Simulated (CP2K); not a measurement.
# Near-edge X-ray absorption of carbon suboxide by TDDFT

Aim: the absorption lines of gas-phase carbon suboxide (C K and O K edges), atom by atom, and how they depend on functional, basis and the core-level correction.

Method: linear-response TDDFT with core-valence separation, all-electron GAPW, in CP2K 2026.2.

## (1) The structure

Bond lengths: O1–C2 1.176 Å, C2–C3 1.198 Å, C3–C4 1.198 Å, C4–O5 1.176 Å. Angles: O1–C2–C3 180.0°, C2–C3–C4 180.0°, C3–C4–O5 180.0°.

## (2) Geometry

The start structure is a rough guess, built from the bonding pattern.

Input file run.inp:

```
&GLOBAL
  PROJECT mol
  RUN_TYPE GEO_OPT
  PRINT_LEVEL LOW
  PREFERRED_DIAG_LIBRARY SCALAPACK
&END GLOBAL
&MOTION
  &GEO_OPT
    OPTIMIZER BFGS
    MAX_ITER 60
    MAX_FORCE 6.0E-4
    MAX_DR 6.0E-3
    RMS_DR 3.0E-3
  &END GEO_OPT
&END MOTION
&FORCE_EVAL
  &DFT
    BASIS_SET_FILE_NAME BASIS_MOLOPT_UZH
    POTENTIAL_FILE_NAME POTENTIAL_UZH
    CHARGE 0
    &MGRID
      CUTOFF 320
      REL_CUTOFF 40
    &END MGRID
    &SCF
      EPS_SCF 1.0E-6
      MAX_SCF 60
    &END SCF
    &XC
      &XC_FUNCTIONAL PBE
      &END XC_FUNCTIONAL
    &END XC
  &END DFT
  &SUBSYS
    &CELL
      ABC 12 12 12
      PERIODIC XYZ
    &END CELL
    &TOPOLOGY
      &CENTER_COORDINATES
      &END CENTER_COORDINATES
    &END TOPOLOGY
    &COORD
      O    -2.087500   -0.191500    1.112700
      C    -1.053400   -0.096600    0.561500
      C     0.000000    0.000000    0.000000
      C     1.053400    0.096600   -0.561500
      O     2.087500    0.191500   -1.112700
    &END COORD
    &KIND O
      BASIS_SET TZV2P-MOLOPT-PBE-GTH-q6
      POTENTIAL GTH-PBE-q6
    &END KIND
    &KIND C
      BASIS_SET TZV2P-MOLOPT-PBE-GTH-q4
      POTENTIAL GTH-PBE-q4
    &END KIND
  &END SUBSYS
&END FORCE_EVAL
```

On the command line:

```bash
$ OMP_NUM_THREADS=2 cp2k.psmp -i run.inp -o run.out
```

Numbers of over 12 decimals in the logs are rounded to 6 here.

Output:

```text
 [... set-up and first SCF ...]
    13 DIIS/Diag.  0.39E-06    0.9     0.00000051       -49.0360240204 -5.78E-12
  *** SCF run converged in    13 steps ***
  Electronic density on regular grids:        -23.9999999631        0.0000000369
  Core density on regular grids:               23.9999999988       -0.0000000012
  Total charge density on r-space grids:        0.0000000357
  Total charge density g-space grids:           0.0000000357
  Overlap energy of the core charge distribution:               3.44849e-05
[...]
Total charge density on r-space grids:        0.0000000670
  Total charge density g-space grids:           0.0000000670
  Overlap energy of the core charge distribution:               7.90466e-06
  Self energy of the core charge distribution:               -123.078486
  Core Hamiltonian energy:                                     35.916218
  Hartree energy:                                              50.153082
  Exchange-correlation energy:                                -12.049301
  Total energy:                                               -49.058479
 ENERGY| Total FORCE_EVAL ( QS ) energy [hartree]            -49.058479
```

Elapsed: 1.9 min, on 2 threads of Arm Neoverse V2, shared host; peak memory 0.98 GiB; 3.2 min of CPU time.

The optimisation converged. Bond lengths (Å): O1–C2 1.177, C2–C3 1.280, C3–C4 1.280, C4–O5 1.177.

## (3) C K edge, PBEh(45%), aug-cc-pVTZ

One atom of each bonding pattern is excited: C2 (bonded to C and O), counted 2 times and C3 (bonded to 2 C).

Input file run.inp:

```
&GLOBAL
  PROJECT mol
  RUN_TYPE ENERGY
  PRINT_LEVEL LOW
  PREFERRED_DIAG_LIBRARY SCALAPACK
&END GLOBAL
&FORCE_EVAL
  &DFT
    BASIS_SET_FILE_NAME EMSL_BASIS_SETS
    POTENTIAL_FILE_NAME POTENTIAL
    AUTO_BASIS RI_XAS MEDIUM
    CHARGE 0
    &MGRID
      CUTOFF 300
      REL_CUTOFF 50
      NGRIDS 5
    &END MGRID
    &QS
      METHOD GAPW
    &END QS
    &POISSON
      PERIODIC NONE
      PSOLVER WAVELET
    &END POISSON
    &SCF
      SCF_GUESS ATOMIC
      EPS_SCF 1.0E-07
      MAX_SCF 60
    &END SCF
    &XC
      &XC_FUNCTIONAL
        &HYB_GGA_XC_PBEH
          _BETA 0.45
        &END HYB_GGA_XC_PBEH
      &END XC_FUNCTIONAL
      &HF
        FRACTION 0.45
        &MEMORY
          MAX_MEMORY 3600
        &END MEMORY
      &END HF
    &END XC
    &XAS_TDP
      &DONOR_STATES
        DEFINE_EXCITED BY_INDEX
        ATOM_LIST 2 3
        STATE_TYPES 1s 1s
        N_SEARCH 5
        LOCALIZE
      &END DONOR_STATES
      TAMM_DANCOFF T
      N_EXCITED 30
      GRID C 150 200
      &KERNEL
        RI_REGION 3
        &XC_FUNCTIONAL
          &HYB_GGA_XC_PBEH
            _BETA 0.45
          &END HYB_GGA_XC_PBEH
        &END XC_FUNCTIONAL
        &EXACT_EXCHANGE
          FRACTION 0.45
        &END EXACT_EXCHANGE
      &END KERNEL
    &END XAS_TDP
    &LOCALIZE
    &END LOCALIZE
  &END DFT
  &SUBSYS
    &CELL
      ABC 13 13 13
      PERIODIC NONE
    &END CELL
    &TOPOLOGY
      &CENTER_COORDINATES
      &END CENTER_COORDINATES
    &END TOPOLOGY
    &COORD
      O    -2.179573   -0.221823    1.112891
      C    -1.135311   -0.116370    0.580432
      C    -0.000000   -0.000000   -0.000000
      C     1.135311    0.116370   -0.580432
      O     2.179573    0.221823   -1.112891
    &END COORD
    &KIND O
      BASIS_SET aug-cc-pVTZ
      POTENTIAL ALL
    &END KIND
    &KIND C
      BASIS_SET aug-cc-pVTZ
      POTENTIAL ALL
    &END KIND
  &END SUBSYS
&END FORCE_EVAL
```

Output:

```text
[banner, memory and clock lines left out]
 [... set-up lines ...]
 [... banner ...]
 TOTAL NUMBERS AND MAXIMUM NUMBERS
  Total number of            - Atomic kinds:                                   2
                             - Atoms:                                          5
                             - Shell sets:                                    65
                             - Shells:                                        70
                             - Primitive Cartesian functions:                110
                             - Cartesian basis functions:                    275
                             - Spherical basis functions:                    230
  Maximum angular momentum of the orbital basis functions:                     3
 SCF PARAMETERS         Density guess:                                    ATOMIC
                        max_scf:                                              60
                        max_scf_history:                                       0
                        max_diis:                                              4
                        eps_scf:                                        1.00E-07
                        eps_scf_history:                                0.00E+00
                        eps_diis:                                       1.00E-01
                        eps_eigval:                                     1.00E-05
                        level_shift [a.u.]:                             0.000000
                        Mixing method:                           DIRECT_P_MIXING
                        No outer SCF
 Extrapolation method: initial_guess
 Number of electrons:                                                         34
 Number of occupied orbitals:                                                 17
 Number of molecular orbitals:                                                17
 Number of orbital functions:                                                230
 Number of independent orbital functions:                                    230
 SCF WAVEFUNCTION OPTIMIZATION
  Step     Update method      Time    Convergence         Total energy    Change
     1 P_Mix/Diag. 0.40E+00   17.3     1.65350655      -265.6400789543 -2.66E+02
     2 P_Mix/Diag. 0.40E+00    3.0     0.82220784      -265.0615523616  5.79E-01
     3 P_Mix/Diag. 0.40E+00    3.0     0.42591677      -264.7947113720  2.67E-01
     4 P_Mix/Diag. 0.40E+00    3.0     0.22474834      -264.6646301861  1.30E-01
     5 P_Mix/Diag. 0.40E+00    3.0     0.11747105      -264.5976875499  6.69E-02
     6 P_Mix/Diag. 0.40E+00    3.0     0.06025737      -264.5616409076  3.60E-02
     7 DIIS/Diag.  0.31E-02    3.1     0.02615797      -264.5415466651  2.01E-02
     8 DIIS/Diag.  0.46E-03    3.0     0.00214215      -264.5137147377  2.78E-02
     9 DIIS/Diag.  0.11E-03    3.0     0.00018713      -264.5137151678 -4.30E-07
    10 DIIS/Diag.  0.12E-03    3.0     0.00022093      -264.5137151860 -1.82E-08
    11 DIIS/Diag.  0.46E-04    3.0     0.00002571      -264.5137152003 -1.44E-08
    12 DIIS/Diag.  0.20E-04    3.0     0.00000770      -264.5137152017 -1.39E-09
    13 DIIS/Diag.  0.18E-05    3.0     0.00000227      -264.5137152020 -2.92E-10
    14 DIIS/Diag.  0.44E-06    3.0     0.00000036      -264.5137152020 -3.47E-12
    15 DIIS/Diag.  0.12E-06    3.0     0.00000010      -264.5137152020 -4.55E-13
  *** SCF run converged in    15 steps ***
  Electronic density on regular grids:        -24.6235844879        9.3764155121
  Core density on regular grids:               34.0000000000        0.0000000000
  Hard and soft densities (Lebedev):         -193.4292773689     -184.0528628271
  Total Rho_soft + Rho1_hard - Rho1_soft      -33.9999990296
  Total charge density (r-space):               0.0000009704
  Total Rho_soft + Rho0_soft (g-space):         0.0000006622
  Overlap energy of the core charge distribution:               3.65e-05
  Self energy of the core charge distribution:               -233.158480
  Core Hamiltonian energy:                                    -35.325348
  Hartree energy:                                              49.727943
  Exchange-correlation energy:                                 -7.274556
  Hartree-Fock Exchange energy:                               -14.328047
  GAPW| Exc from hard and soft atomic rho1:                   -11.397305
  GAPW| local Eh = 1 center integrals:                        -12.757959
  Total energy:                                              -264.513715
  !===========================================================================!
  !                              XAS TDP                                      !
  !    Starting TDDFPT driven X-rays absorption spectroscopy calculations     !
  !===========================================================================!
  # Create and initialize the XAS_TDP environment
 LOCALIZE| The spread relative to a set of orbitals is computed
 LOCALIZE| Orbitals to be localized: Those with index between          1 and        5
 LOCALIZE| Spread defined by the Berry phase operator
 LOCALIZE| Optimal unitary transformation generated by Jacobi algorithm
  XAS_TDP| Reference calculation: Restricted Closed-Shell Kohn-Sham
  XAS_TDP| Tamm-Dancoff Approximation (TDA): On
  XAS_TDP| Transition Dipole Representation: VELOCITY
  XAS_TDP| EPS_PGF_XAS: 1.0E-05 (= EPS_PGF_ORB)
  XAS_TDP| EPS_FILTER: 1.0E-10
  XAS_TDP| Radial Grid(s) Info: Kind,  na,  nr
                                   C, 150, 200
  XAS_TDP| RI Region's Radius:  3.00 Ang
  XAS_TDP| XC Kernel Functional(s) used for the kernel:
 [... set-up lines ...]
  XAS_TDP| Exact Exchange Kernel: Yes
  EXACT_EXCHANGE| Scale: 0.450
  EXACT_EXCHANGE| Potential : Coulomb
  EXACT_EXCHANGE| EPS_SCREENING: 1.0E-08
  XAS_TDP| Overlap matrix occupation:  1.00
  # Localizing core orbitals for better identification
    Spread Functional     sum_in -w_i ln(|z_in|^2)    sum_in w_i(1-|z_in|^2)
                          sum_in w_i(1-|z_in|^2)/n
    Initial Spread (Berry) :                65.3490232404       42.5693882017
                                             8.5138776403
    Localization by iterative Jacobi rotation
    Localization  for spin   1 converged in      2 iterations
    Spread Functional     sum_in -w_i ln(|z_in|^2)    sum_in w_i(1-|z_in|^2)
                          sum_in w_i(1-|z_in|^2)/n
    Total Spread (Berry) :                   0.4030832509        0.4027025785
                                             0.0805405157
  # Diagonalize localized MOs wrt the KS matrix in the subspace of each excited
    atom for better donor state identification.
  # Assign the relevant subset of the    5  lowest energy MOs to excited atoms
                    Associated    Associated        Distance to   MO spread (Ang^2)
  Spin  MO index    atom index     atom kind    MO center (Ang)   -w_i ln(|z_ij|^2)
     1         4             2             C          6.809E-05           2.762E-02
     1         5             3             C          2.967E-12           2.766E-02
  # Integrating the xc kernel on the atomic grids ...
      Excited atom, natoms in RI_REGION:
                 2                    4
                 3                    5
  # Computing the RI 3-center Coulomb integrals ...
  # Computing the RI 3-center Exchange integrals for batch    1(/   1) of 2 atoms of kind: C
  # Start of calculations for donor state of type 1s for atom   2 of kind C
    The following localized MO(s) have been associated with the donor state(s)
    based on the overlap with the components of a minimal STO basis:
                                             Spin   MO index     overlap(sum)
                                                1          4          1.02725
    The next best overlap for spin 1 is 0.00000 for MO with index    1
    Mulliken population analysis retricted to the associated MO(s) yields:
                                                  Spin  MO index     charge
                                                     1         4      1.030
    Calculations done:
    First singlet XAS excitation energy (eV):                282.997835
  # Start of calculations for donor state of type 1s for atom   3 of kind C
    The following localized MO(s) have been associated with the donor state(s)
    based on the overlap with the components of a minimal STO basis:
                                             Spin   MO index     overlap(sum)
                                                1          5          1.01028
    The next best overlap for spin 1 is 0.00000 for MO with index    1
    Mulliken population analysis retricted to the associated MO(s) yields:
                                                  Spin  MO index     charge
                                                     1         5      1.012
    Calculations done:
    First singlet XAS excitation energy (eV):                281.153897
  !===========================================================================!
  !     End of TDDFPT driven X-rays absorption spectroscopy calculations      !
  !===========================================================================!
 ENERGY| Total FORCE_EVAL ( QS ) energy [hartree]           -264.513715
```

The job ended after 72 s (2 threads; peak memory 3 GiB).

230 basis functions. The leading line of an atom is its first one with 35 % of the strongest within 2.5 eV of its lowest line over the strength cut. The first lines with a strength over 0.0015, states within 0.01 eV together:

| atom | energy (eV) | states | strength, one atom |
| --- | --- | --- | --- |
| C2 (bonded to C and O), 2 alike | 283.00 | 2 | 0.1327 |
|  | 289.59 | 2 | 0.0067 |
|  | 290.10 | 1 | 0.0030 |
|  | 290.81 | 2 | 0.0257 |
|  | 291.13 | 2 | 0.0124 |
|  | 291.79 | 1 | 0.0019 |
|  | 292.19 | 2 | 0.0017 |
| C3 (bonded to 2 C) | 285.61 | 2 | 0.0952 |
|  | 285.73 | 1 | 0.0104 |
|  | 286.41 | 2 | 0.0317 |
|  | 287.81 | 1 | 0.0112 |
|  | 288.70 | 1 | 0.0027 |
|  | 290.28 | 2 | 0.0047 |
|  | 291.53 | 1 | 0.0243 |

On this uncorrected scale the thresholds (GW2X ionisation energy less its shift, from the run below) lie at C2 290.5 and C3 286.9 eV; lines above them are discretised continuum.

Broadened with Gaussians of full width 0.5 eV, alike atoms added (oscillator strength per eV; rows of zeros left out):

| E (eV) | sum | C2 | C3 |
| --- | --- | --- | --- |
| 282.25 | 0.001 | 0.001 | 0.000 |
| 282.50 | 0.032 | 0.032 | 0.000 |
| 282.75 | 0.251 | 0.251 | 0.000 |
| 283.00 | 0.499 | 0.499 | 0.000 |
| 283.25 | 0.247 | 0.247 | 0.000 |
| 283.50 | 0.031 | 0.031 | 0.000 |
| 283.75 | 0.001 | 0.001 | 0.000 |
| 285.00 | 0.003 | 0.000 | 0.003 |
| 285.25 | 0.044 | 0.000 | 0.044 |
| 285.50 | 0.168 | 0.000 | 0.168 |
| 285.75 | 0.163 | 0.000 | 0.163 |
| 286.00 | 0.051 | 0.000 | 0.051 |
| 286.25 | 0.047 | 0.000 | 0.047 |
| 286.50 | 0.055 | 0.000 | 0.055 |
| 286.75 | 0.017 | 0.000 | 0.017 |
| 287.00 | 0.001 | 0.000 | 0.001 |
| 287.25 | 0.001 | 0.000 | 0.001 |
| 287.50 | 0.009 | 0.001 | 0.008 |
| 287.75 | 0.024 | 0.003 | 0.020 |
| 288.00 | 0.016 | 0.002 | 0.014 |
| 288.25 | 0.003 | 0.000 | 0.003 |
| 288.50 | 0.004 | 0.000 | 0.004 |
| 288.75 | 0.005 | 0.000 | 0.005 |
| 289.00 | 0.003 | 0.001 | 0.002 |
| 289.25 | 0.008 | 0.008 | 0.000 |
| 289.50 | 0.024 | 0.024 | 0.000 |
| 289.75 | 0.023 | 0.022 | 0.000 |
| 290.00 | 0.018 | 0.014 | 0.004 |
| 290.25 | 0.021 | 0.012 | 0.009 |
| 290.50 | 0.040 | 0.035 | 0.005 |
| 290.75 | 0.103 | 0.102 | 0.001 |
| 291.00 | 0.107 | 0.105 | 0.002 |
| 291.25 | 0.071 | 0.051 | 0.019 |
| 291.50 | 0.059 | 0.013 | 0.045 |
| 291.75 | 0.036 | 0.010 | 0.027 |
| 292.00 | 0.022 | 0.018 | 0.005 |
| 292.25 | 0.026 | 0.022 | 0.004 |

## (4) GW2X correction, C K edge

Changed: GW2X switched on. The orbitals of the earlier run with this functional and basis are copied in, so most of the SCF is skipped.

run.inp: that of step 3 with these lines changed.

```diff
@@ -25,3 +25,3 @@
     &SCF
-      SCF_GUESS ATOMIC
+      SCF_GUESS RESTART
       EPS_SCF 1.0E-07
@@ -64,2 +64,4 @@
       &END KERNEL
+      &GW2X
+      &END GW2X
     &END XAS_TDP
```

Output:

```text
 [... SCF ...]
 Total energy:                                              -264.513715
 [...]
  # Start of calculations for donor state of type 1s for atom   2 of kind C
    The following localized MO(s) have been associated with the donor state(s)
    based on the overlap with the components of a minimal STO basis:
                                             Spin   MO index     overlap(sum)
                                                1          4          1.02725
    The next best overlap for spin 1 is 0.00000 for MO with index    1
    Mulliken population analysis retricted to the associated MO(s) yields:
                                                  Spin  MO index     charge
                                                     1         4      1.030
    - GW2X correction for donor MO with spin  1 and MO index    4:
                             iteration                convergence (eV)
                                     1                       11.843114
                                     2                        2.652168
                                     3                        0.045798
                                     4                        0.000004
      Final GW2X shift for this donor MO (eV):   4.558474
    Calculations done:
    First singlet XAS excitation energy (eV):                287.556310
    Ionization potentials for XPS (GW2X):                    295.076523
  # Start of calculations for donor state of type 1s for atom   3 of kind C
    The following localized MO(s) have been associated with the donor state(s)
    based on the overlap with the components of a minimal STO basis:
                                             Spin   MO index     overlap(sum)
                                                1          5          1.01028
    The next best overlap for spin 1 is 0.00000 for MO with index    1
    Mulliken population analysis retricted to the associated MO(s) yields:
                                                  Spin  MO index     charge
                                                     1         5      1.012
    - GW2X correction for donor MO with spin  1 and MO index    5:
                             iteration                convergence (eV)
                                     1                       12.660488
                                     2                        2.275815
                                     3                        0.029859
                                     4                        0.000005
      Final GW2X shift for this donor MO (eV):   4.106204
    Calculations done:
    First singlet XAS excitation energy (eV):                285.260096
    Ionization potentials for XPS (GW2X):                    290.982839
  !===========================================================================!
  !     End of TDDFPT driven X-rays absorption spectroscopy calculations      !
  !===========================================================================!
 ENERGY| Total FORCE_EVAL ( QS ) energy [hartree]           -263.353912
```

Wall time 33 s (2 threads); peak memory 3.4 GiB.

The closing ENERGY line (-263.354 Ha) differs from the SCF total energy (-264.514 Ha); it is printed after the GW2X step and isn't used here.

Against PBEh(45%) in aug-cc-pVTZ, the leading lines move by +4.56 eV (C2, to 287.56) and +4.10 eV (C3, to 289.71).

| atom | GW2X shift (eV) | core ionisation energy (eV) | leading line (eV) | term value (eV) |
| --- | --- | --- | --- | --- |
| C2 | 4.56 | 295.08 | 287.56 | 7.52 |
| C3 | 4.11 | 290.98 | 289.71 | 1.27 |

(Part 1 of 2 ends here.)

[Banner, clock and machine lines of the logs are left out without a mark of their own.]

[Logs are printed without paths, hosts, clocks, repeated set-up lines and the standing remarks that a program may print on its own settings, such as how far it seeks lower states.]

[Hosts, paths, dates, database ids (printed as entryN), source tags and the programs' standing remarks are cut or masked in the printed files.]
